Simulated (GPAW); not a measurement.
# NaH (honeycomb monolayer): changed settings of a GW run in GPAW

What do changed inputs do to GW on NaH (honeycomb monolayer)?

Main program and level: GPAW 26.7.0; LDA and many-body steps on it, plane waves.

## Step 1: The structure

The cell holds 2 atoms: 1 Na and 1 H. Its edges and angles: a = 3.648 Å, b = 3.648 Å, c = 11.400 Å, α = 90.0°, β = 90.0°, γ = 120.0°. Vacuum lies along c.

As a file:

```
Na H
1.0
     3.64751    0.00000    0.00000
    -1.82376    3.15884    0.00000
     0.00000    0.00000   11.40000
Na H
1 1
Direct
  0.33333 0.66667 0.50020
  0.66667 0.33333 0.49980
```

The structure was relaxed with LDA. The runs that relaxed it are not among those shown.

## Step 2: Base

This step: GPAW 26.7.0; G0W0 on LDA, plane waves, PAW.

G0W0 replaces the xc potential by the self-energy, built once from these orbitals. Only a window of levels is corrected, while the sums run over the empty bands that the input names.

Input file run.py:

```python
import json
import numpy as np
from gpaw.mpi import world
from gpaw.response.g0w0 import G0W0

gw = G0W0('full.gpw',
    filename='gw',
    kpts=[0, 6, 11],
    bands=(2, 6),
    ecut=30,
    nbands=49,
    truncation='2D',
    integrate_gamma='sphere',
    q0_correction=True,
    frequencies={'type': 'nonlinear', 'domega0': 0.15, 'omega2': 15.0},
    eta=0.1,
    nblocksmax=True)
gw.calculate()
res = {mode: {k: v for k, v in r.items() if k != 'sigma_eskwn'}
       for mode, r in gw.all_results.items()}

if world.rank == 0:
    with open('result.json', 'w') as f:
        json.dump(res, f, default=lambda x: x.tolist())
```

Started as:

```sh
> mpirun -n 4 gpaw python run.py
```

Numbers of over 12 decimals in the logs are rounded to 6 here.

The log of the run:

```text
Using integrator: PointIntegrator
NonLinearFrequencyDescriptor(from 0.000 to 54.458 eV, 146 points)
Nonperiodic BCs:  [False False  True]
Using integrator: PointIntegrator
NonLinearFrequencyDescriptor(from 0.000 to 54.458 eV, 146 points)
Nonperiodic BCs:  [False False  True]
Applying analytical 2D correction to W:
    Evaluating Gamma point contribution to W on a 13x13x1 grid
  ___  _ _ _
 |   || | | |
 | | || | | |
 |__ ||_____|
 |___|

BZ k-points: Symmetries present (total): 6

  [... matrices ...]
81 k-points: 9 x 9 x 1 Monkhorst-Pack grid
12 k-points in the irreducible part of the Brillouin zone
       k-points in crystal coordinates                weights
   0:     0.00000000    0.00000000    0.00000000          1/81
   1:     0.11111111    0.00000000    0.00000000          6/81
   2:     0.22222222   -0.11111111    0.00000000          6/81
   3:     0.22222222    0.00000000    0.00000000          6/81
   4:     0.33333333   -0.11111111    0.00000000         12/81
   5:     0.33333333    0.00000000    0.00000000          6/81
   6:     0.33333333    0.33333333    0.00000000          2/81
   7:     0.44444444   -0.22222222    0.00000000          6/81
   8:     0.44444444   -0.11111111    0.00000000         12/81
   9:     0.44444444    0.00000000    0.00000000          6/81
          ...
  11:     0.44444444    0.44444444    0.00000000          6/81

Distributing spins, k-points and bands (1 x 3 x 4) over 1 process
Number of blocks: 4

Quasi particle states:
k-points (IBZ indices): [0, 6, 11]
Band range: (2, 6)
  [... matrices ...]
Computational parameters:
Plane wave cut-off: 30 eV
Number of bands: 49
Coulomb cutoff: 2D
Broadening: 0.1 eV

fxc modes: GW
Kernel: RPA
Using full-frequency real axis integration
Summing all q:

Calculating screened Coulomb potential
2D Coulomb truncation
NonLinearFrequencyDescriptor(from 0.000 to 54.458 eV, 146 points)
Removing empty qpoint cache files...

Calculating chi0 body with:
    Ground state adapter containing:
    Number of spins: 1
    Number of kpoints: 81
    Number of irreducible kpoints: 12
    Number of completely occupied states: 4
    Number of partially occupied states: 4
    Occupied states memory: 1.884155 M / cpu

    Linear response parametrization:
    q_c: [0.0, 0.0, 0.0]
    Number of frequency points: 146
    Planewave cutoff: 30.0
    Number of bands: 49
    Number of planewaves: 53
    Broadening (eta): 0.1
    comm.size: 4
    kncomm.size: 1
    blockcomm.size: 4

    Memory estimate of potentially large arrays:
        chi0_wGG: 1.564461 M / cpu
Integrating chi0 body.

Symmetries of q_c:
    Direct symmetries (Uq -> q): 6
    Indirect symmetries (TUq -> q): 6
In total 12 allowed symmetries.

  [... matrices ...]
12 groups of equivalent kpoints. 85.185185% reduction.

Integral kind: spectral function
Integrating chi0 head and wings.

Symmetries of q_c:
    Direct symmetries (Uq -> q): 6
    Indirect symmetries (TUq -> q): 6
In total 12 allowed symmetries.

  [... matrices ...]
12 groups of equivalent kpoints. 85.185185% reduction.

Integral kind: spectral function wings

Calculating chi0 body with:
    Ground state adapter containing:
    Number of spins: 1
    Number of kpoints: 81
    Number of irreducible kpoints: 12
    Number of completely occupied states: 4
    Number of partially occupied states: 4
    Occupied states memory: 1.884155 M / cpu
[... the further q-points ...]

Results:
f:      Occupation numbers
eps:     KS-eigenvalues [eV]
vxc:     KS vxc [eV]
exx:     Exact exchange [eV]
sigma:   Self-energies [eV]
dsigma:  Self-energy derivatives
Z:       Renormalization factors
qp:      QP-energies [eV]

k-point 0 (0): (0.000, 0.000, 0.000)                GW
band       f     eps     vxc     exx   sigma  dsigma       Z      qp
                                                                   GW
   2   1.000 -26.121 -32.166 -45.160   2.853  -0.251   0.800 -34.229
   3   1.000  -5.918  -8.863 -13.166   1.574  -0.368   0.731  -7.913
   4   0.000  -0.718  -3.730  -1.183  -1.128  -0.122   0.892   0.547
   5   0.000   0.219  -1.819  -0.566  -0.586  -0.079   0.927   0.837

k-point 1 (6): (0.333, 0.333, 0.000)                GW
band       f     eps     vxc     exx   sigma  dsigma       Z      qp
                                                                   GW
   2   1.000 -26.147 -32.071 -45.052   2.855  -0.256   0.796 -34.209
   3   1.000  -3.965 -10.531 -14.333   1.311  -0.270   0.788  -5.927
[...]
k-point 2 (11): (0.444, 0.444, 0.000)                GW
band       f     eps     vxc     exx   sigma  dsigma       Z      qp
                                                                   GW
[...]
3   1.000  -4.156 -10.357 -14.201   1.322  -0.278   0.783  -6.129
   4   0.000   0.531  -6.339  -2.684  -1.590  -0.160   0.862   2.311
   5   0.000   2.906  -3.943  -0.968  -1.347  -0.162   0.861   4.307
```

The job ended after 61 s (4 MPI ranks of Arm Neoverse V1, shared host; peak memory 1.8 GiB; 4.1 min of CPU time).

Numbers from this step:

- G0W0 gap on the points computed: 6.474 eV
- least direct G0W0 gap on the computed points: 8.440 eV
- Z at the valence top: 0.7876
- Z at the conduction bottom: 0.8917
- starting gap on the mesh: 3.247 eV
- k of the valence top: 0.3333, 0.3333, 0
- k of the conduction bottom: 0, 0, 0

The gap on the mesh goes from 3.25 eV to 6.47 eV, a correction of +3.23 eV.

## Step 3: Unknown kernel

This step: G0W0 with a vertex from the B3LYP kernel on LDA, plane waves, PAW.

Edit run.py of step 2 so:

```diff
@@ -9,4 +9,4 @@
     bands=(2, 6),
-    ecut=30,
-    nbands=49,
+    ecut=40,
+    nbands=75,
     truncation='2D',
@@ -16,3 +16,4 @@
     eta=0.1,
-    nblocksmax=True)
+    nblocksmax=True,
+    xc='B3LYP')
 gw.calculate()
```

Started as:

```sh
> mpirun -n 4 gpaw python run.py
```

The log of the run:

```text
Using integrator: PointIntegrator
NonLinearFrequencyDescriptor(from 0.000 to 67.346 eV, 158 points)
Nonperiodic BCs:  [False False  True]
Using integrator: PointIntegrator
NonLinearFrequencyDescriptor(from 0.000 to 67.346 eV, 158 points)
Nonperiodic BCs:  [False False  True]

--- the script ended with ---
AttributeError: 'XCFlags' object has no attribute 'xc'
```

Elapsed: 13 s, on 4 MPI ranks; peak memory 0.63 GiB.

The run stopped with an error after 13 s.

The program's words: AttributeError: 'XCFlags' object has no attribute 'xc'

The fault put into this input: unknown kernel.

## Step 4: The runs together

Times are wall times on 4 MPI ranks of Arm Neoverse V1, shared host, good to a factor of about two.

```
 run   mesh  bands  screening cutoff (eV)  DFT gap (eV)  gap on the mesh (eV)  direct (eV)  time
base  9×9×1     49                     30         3.247                 6.474        8.440  61 s
```

## Step 5: Summary of results

```json
{
  "base": "6.474 eV",
  "known limits": "not at the basis limit"
}
```

Bands and cutoff are finite, so the gap is not at the basis limit. The miss can reach some tenths of an eV and take either sign; the mesh is an error of its own. These stock PAW sets were not made for GW. In the G0W0 run levels were corrected at 3 k points alone, so a gap called «on the mesh» is the least over those, and an edge elsewhere would be missed. Mesh or cutoff lie under what a gap needs, so these runs test behaviour and cost; their gaps are not to be quoted.

[Paths, hosts, dates, memory and timing lines, banners, echoed tables and standing remarks are left out of the program output.]

[Logs are printed without paths, hosts, clocks, repeated set-up lines and the standing remarks that a program may print on its own settings, such as how far it seeks lower states.]

[Runs of the session that timed out or met a known fault of the program may be left out.]

[Hosts, paths, dates, database ids (printed as entryN), source tags and the programs' standing remarks are cut or masked in the printed files.]
